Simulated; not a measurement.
# Random alloy of the diamond Si-Ge line, x = 0.75 (64 atoms): relaxation and levels of theory

Which bonds does the relaxation leave, and how do the Kohn-Sham gap, forces and pressure change with k-mesh and functional?

Calculated with an electronic-structure code: Kohn-Sham DFT, PBE, PAW (set soft_2), plane waves; cutoff 420 eV, Γ point, fermi-dirac smearing of 0.025 eV.

**The cell**

The cell holds 64 atoms: 48 Ge and 16 Si. Cell: a = 11.374 Å, b = 11.374 Å, c = 11.374 Å, α = 90.0°, β = 90.0°, γ = 90.0°. It derives from Si (diamond Si-Ge) and Ge, repeated 2×2×2. Diamond Si-Ge: 64 atoms, 48 of 64 Si sites given to Ge at random, cell and internal coordinates interpolated linearly between the end members (Vegard's rule); not relaxed, displaced by a Gaussian of 0.02 Å. Lattice constants are starting values near those of PBE.

Cell and atoms were relaxed with PBE. The walk converged after 4 steps by the program's count, with a largest force component of 0.00215 eV/Å; it began at an r.m.s. force component of 0.36 eV/Å. The edges went from 11.374, 11.374, 11.374 to 11.359, 11.361, 11.356 Å, and the volume from 22.994 to 22.898 Å³ an atom (-0.4 %).

The input of the reference single point:

```yaml
crystal:
  lattice:
    - [11.35887, -0.00017, 0.00024]
    - [-0.00017, 11.36055, -0.00048]
    - [0.00024, -0.00048, 11.35649]
  atoms:
    - { symbol: Ge, position: [0.00347, 0.99975, 0.99892] }
    - { symbol: Si, position: [0.12375, 0.12518, 0.12539] }
    - { symbol: Si, position: [0.00379, 0.247, 0.24858] }
    - { symbol: Ge, position: [0.12612, 0.37164, 0.37391] }
    [... 58 atom lines left out ...]
    - { symbol: Ge, position: [0.75326, 0.74822, 0.50395] }
    - { symbol: Si, position: [0.87552, 0.87566, 0.62945] }
kpoints:
  mp_grid: { grid: [1, 1, 1] }
hamiltonian:
  xc: pbe
scf:
  occupations: { method: fermi_dirac, width: 0.025 }
output:
  forces: true
  stress: true
  populations: true
  dos:
    method: { smearing: { sigma: 0.08 } }
    de: 0.05
    projected: { site_lists: { Ge: [Ge], Si: [Si] } }
  eigenvalues: true
  write_density: true
  write_potential: true
  volumetric_format: npy
```

**Bonds after relaxation**

Bonds by pair of elements; cutoffs follow the first minimum of g(r), held within bounds set by covalent radii, and pairs that aren't listed don't count as bonded:

```csv
pair A-B,cutoff (Å),bonds,mean length (Å),spread (Å),shortest (Å),B about A,A about B
Ge-Ge,2.88,70,2.48,0.009,2.46,2.92,2.92
Ge-Si,2.83,52,2.44,0.008,2.42,1.08,3.25
Si-Si,2.77,6,2.39,0.004,2.39,0.75,0.75
```

How many atoms have how many bonded neighbours:

```csv
element,mean,4
Ge,4,48
Si,4,16
```

**Levels of theory**

Single points at the relaxed geometry:

| functional | k-mesh | Kohn-Sham gap (eV) | pressure (GPa) | r.m.s. force component (eV/Å) | SCF cycles | time |
| --- | --- | --- | --- | --- | --- | --- |
| PBE | 1×1×1 | 0.226 | 0.00 | 0.001 | 8 | 33 s |
| PBE | 2×2×2 | 0.229 | -0.13 | 0.013 | 10 | 6.8 min |
| HSE06 | 1×1×1 | 0.927 | -2.24 | 0.029 | 27 | 11 min |
| r2SCAN | 1×1×1 | 0.498 | -2.56 | 0.029 | 9 | 75 s |
| PBEsol | 1×1×1 | 0.155 | -2.55 | 0.019 | 8 | 31 s |

The gap is that between the highest filled and lowest empty Kohn-Sham level on the run's k-points. Cutoffs: 420 eV for PBE, HSE06 and PBEsol; 500 eV for r2SCAN. Times come from shared hosts and are rough.

**Findings**

The Kohn-Sham gap is 0.23 eV with PBE on the 1×1×1 mesh and 0.23 eV on 2×2×2. On the 1×1×1 mesh HSE06 changes the gap by +0.70 eV against PBE. Carrying that shift over to the 2×2×2 mesh gives 0.23 + 0.70 = 0.93 eV, an estimate that takes the shift to be alike at all k-points. On the reference's mesh the gap changes with r2SCAN by +0.27 eV and PBEsol by -0.07 eV. Against the reference the pressure changes with HSE06 by -2.2 GPa, r2SCAN by -2.6 GPa and PBEsol by -2.6 GPa; a negative change means a smaller volume than PBE would take. The denser mesh moves the energy by -125.4 meV/atom and the pressure by -0.13 GPa, so the reference mesh, on which the relaxation ran, isn't converged.

Limits: All single points share the geometry relaxed with PBE. One random arrangement of the atoms on their sites. In some runs the program notes that it cut back its work space to fit the memory limit, the gap was narrow in the semilocal warm-up, the exchange threshold is loose for the stress and the SCF threshold is loose for the stress. Spin–orbit coupling is left out; it splits the top valence bands of compounds with Ge, As, Se, Sb or Te and narrows their gaps.

Wall times in the study that this comes from, which may hold more runs than are used here (SiGe3, 64 atoms), all on 4 threads of Arm Neoverse V1, shared host:

| run | level | k-mesh | cutoff | wall time |
| --- | --- | --- | --- | --- |
| SCF | PBE | 1×1×1 | 420 eV | 21 s |
| cell relaxation | PBE | 1×1×1 | 420 eV | 91 s |
| SCF and DOS | PBE | 1×1×1 | 420 eV | 33 s |
| SCF and DOS | PBE | 2×2×2 | 420 eV | 6.8 min |
| SCF and DOS | HSE06 | 1×1×1 | 420 eV | 11 min |
| SCF and DOS | r2SCAN | 1×1×1 | 500 eV | 75 s |
| SCF and DOS | PBEsol | 1×1×1 | 420 eV | 31 s |

[Logs are printed without paths, hosts, clocks, repeated set-up lines and the standing remarks that a program may print on its own settings, such as how far it seeks lower states.]

[Hosts, paths, dates, database ids (printed as entryN), source tags and the programs' standing remarks are cut or masked in the printed files.]
